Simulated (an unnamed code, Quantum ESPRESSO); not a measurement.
# Thickness dependence of 2H-CrTe2, part 8 of 9

Wanted: polarisability and band edges of 2H-CrTe2, layer by layer.

Quantum ESPRESSO 7.5; plane-wave DFT, PBE, GBRV ultrasoft pseudopotentials; geometry by the unnamed code with PAW datasets.

So far. Step 13 (Electrostatic potential, 2 layers): The slope in the vacuum is 0.100 eV/Å for an applied 0.10 V/Å, as it should be. Step 14 (Bands along a path, 2 layers: no field): Along this path the valence top lies at Γ and the conduction bottom at K.

## 19. SCF with pw.x, 3 layers: field 0.1 V/Å

Contents of n3.f1.in:

```
&control
  prefix = 'n3.f1'
  outdir = './out'
  pseudo_dir = './pseudo'
  calculation = 'scf'
  tprnfor = .true.
  tefield = .true.
  dipfield = .true.
/
&system
  ibrav = 0
  nat = 9
  ntyp = 2
  ecutwfc = 40
  ecutrho = 200
  occupations = 'smearing'
  smearing = 'fd'
  degauss = 0.004
  edir = 3
  emaxpos = 0.97
  eopreg = 0.04
  eamp = 0.00194469
  nbnd = 43
/
&electrons
  conv_thr = 1e-09
  mixing_beta = 0.4
  electron_maxstep = 120
  mixing_mode = 'plain'
  startingpot = 'file'
/
ATOMIC_SPECIES
  Te  127.6000  te_pbe_v1.uspp.F.UPF
  Cr  51.9961  cr_pbe_v1.5.uspp.F.UPF
CELL_PARAMETERS angstrom
  3.49309374822613 -0.00000000000000 0.00000000000000
  -1.74654687411306 3.02510792376443 -0.00000000000000
  0.00000000000000 -0.00000000000000 33.06613099420000
ATOMIC_POSITIONS crystal
  Te  0.333333333333 0.666666666667 0.247434374647
  Cr  -0.000000000000 -0.000000000000 0.299126952017
  Te  0.333333333333 0.666666666667 0.350779940675
  Te  -0.000000000000 -0.000000000000 0.448235444769
  Cr  0.333333333333 0.666666666667 0.500000019894
  Te  0.000000000000 -0.000000000000 0.551764595860
  Te  0.333333333333 0.666666666667 0.649220014986
  Cr  0.000000000000 -0.000000000000 0.700873042379
  Te  0.333333333333 0.666666666667 0.752565614773
K_POINTS automatic
  12 12 1 0 0 0
```

Launch:

```bash
$ cp -r out/n3.f0.save out/n3.f1.save
$ OMP_NUM_THREADS=1 mpirun -n 4 pw.x -nk 4 -in n3.f1.in > n3.f1.out
```

Log:

```text
[banner, memory and clock lines left out]
Program PWSCF v.7.5 starts
[...]
number of electrons       =        78.00
     number of Kohn-Sham states=           43
     kinetic-energy cutoff     =      40.0000  Ry
     charge density cutoff     =     200.0000  Ry
[...]
number of k points=    74  Fermi-Dirac smearing, width (Ry)=  0.0040
[...]
Dense  grid:   112583 G-vectors     FFT dimensions: (  30,  30, 288)
[...]
The initial density is read from file :
[...]
negative rho (up, down):  8.052E-03 0.000E+00
[...]
Starting wfcs are   54 randomized atomic wfcs
[...]
negative rho (up, down):  8.339E-03 0.000E+00
[...]
estimated scf accuracy    <      19.61797450 Ry
[...]
negative rho (up, down):  7.827E-03 0.000E+00
[...]
estimated scf accuracy    <   15298.41650507 Ry
[...]
negative rho (up, down):  7.576E-03 0.000E+00
[...]
estimated scf accuracy    <    1487.19550810 Ry
[...]
negative rho (up, down):  7.767E-03 0.000E+00
[...]
estimated scf accuracy    <     296.92412111 Ry
[...]
negative rho (up, down):  7.988E-03 0.000E+00
[...]
estimated scf accuracy    <      94.67876113 Ry
[...]
negative rho (up, down):  8.397E-03 0.000E+00
[...]
estimated scf accuracy    <     120.02682143 Ry
[...]
negative rho (up, down):  8.760E-03 0.000E+00
[...]
estimated scf accuracy    <      82.48621741 Ry
[...]
negative rho (up, down):  1.150E-02 0.000E+00
[...]
estimated scf accuracy    <      78.46099092 Ry
[...]
negative rho (up, down):  1.611E-02 0.000E+00
[...]
estimated scf accuracy    <      39.41313367 Ry
[...]
negative rho (up, down):  3.744E-02 0.000E+00
[...]
estimated scf accuracy    <      11.25401307 Ry
[...]
negative rho (up, down):  1.234E-02 0.000E+00
[...]
estimated scf accuracy    <     219.69640122 Ry
[...]
negative rho (up, down):  7.933E-03 0.000E+00
[...]
estimated scf accuracy    <     111.29909083 Ry
[...]
negative rho (up, down):  8.049E-03 0.000E+00
[...]
estimated scf accuracy    <       0.00000127 Ry
[...]
negative rho (up, down):  8.050E-03 0.000E+00
[...]
estimated scf accuracy    <       0.00000035 Ry
[...]
negative rho (up, down):  8.051E-03 0.000E+00
[...]
estimated scf accuracy    <       0.00000103 Ry
[...]
negative rho (up, down):  8.051E-03 0.000E+00
[...]
estimated scf accuracy    <       0.00000016 Ry
[...]
negative rho (up, down):  8.052E-03 0.000E+00
[...]
estimated scf accuracy    <       0.00000002 Ry
[...]
negative rho (up, down):  8.052E-03 0.000E+00
[...]
estimated scf accuracy    <       0.00000002 Ry
[...]
negative rho (up, down):  8.052E-03 0.000E+00
[...]
estimated scf accuracy    <          3.7E-09 Ry
[...]
negative rho (up, down):  8.052E-03 0.000E+00
[...]
estimated scf accuracy    <          1.6E-09 Ry
[...]
negative rho (up, down):  8.052E-03 0.000E+00
[...]
estimated scf accuracy    <          1.1E-09 Ry
[...]
negative rho (up, down):  8.052E-03 0.000E+00
[...]
Computed dipole along edir(3) :
        Dipole                0.2101 Ry au,          0.5341 Debye
        Dipole field          0.0011 Ry au,
        E field amplitude [Ha a.u.]:  1.9447E-03
        Potential amp.        0.0989 Ry
        Total length         59.9865 bohr
[...]
the Fermi energy is     4.0702 ev
!    total energy              =    -685.50368643 Ry
     estimated scf accuracy    <          4.4E-10 Ry
     smearing contrib. (-TS)   =      -0.00054585 Ry
     internal energy E=F+TS    =    -685.50314058 Ry
[...]
one-electron contribution =   -4109.34294153 Ry
     hartree contribution      =    2068.91600413 Ry
     xc contribution           =    -154.19385993 Ry
     ewald contribution        =    1509.11823874 Ry
     electric field correction =      -0.00058198 Ry
     convergence has been achieved in  46 iterations
     negative rho (up, down):  8.052E-03 0.000E+00
[...]
Total force =     0.012673     Total SCF correction =     0.000091
[...]
```

Hardware: 4 MPI ranks of Arm Neoverse V1, shared host.

Read from the output:

```
free energy                          : -9326.7528 eV
energy at zero smearing              : -9326.7491 eV
Fermi energy                         : 4.070 eV
dipole along the normal              : 0.1112 e·Å
valence top, on the run's zero       : 3.983 eV
conduction bottom, on the run's zero : 4.196 eV
gap by band count                    : 0.2128 eV
```

## 20. Electrostatic potential, 3 layers

Contents of n3.f1.pot.in:

```
&inputpp
  prefix = 'n3.f1'
  outdir = './out'
  filplot = 'n3.f1.pot.dat'
  plot_num = 11
/
```

Launch:

```bash
$ OMP_NUM_THREADS=1 mpirun -n 4 pp.x -in n3.f1.pot.in > n3.f1.pot.out
```

Read from the output:

```
slope of the potential above                                          : 0.1002 eV/Å
upper vacuum line continued to the top atoms, over the valence top    : 4.423 eV
slope of the potential below                                          : 0.09985 eV/Å
lower vacuum line continued to the bottom atoms, over the valence top : 4.657 eV
```

The slope in the vacuum is 0.100 eV/Å for an applied 0.10 V/Å, as it should be.

(Part 8 of 9 ends here.)

[Logs are printed without paths, hosts, clocks, repeated set-up lines and the standing remarks that a program may print on its own settings, such as how far it seeks lower states.]

[Hosts, paths, dates, database ids (printed as entryN), source tags and the programs' standing remarks are cut or masked in the printed files.]

[Maps of the electrostatic potential energy from the unnamed code leave out the sawtooth potential of an applied field or a dipole correction, so their vacuum need not be flat; planar profiles and work functions include it.]
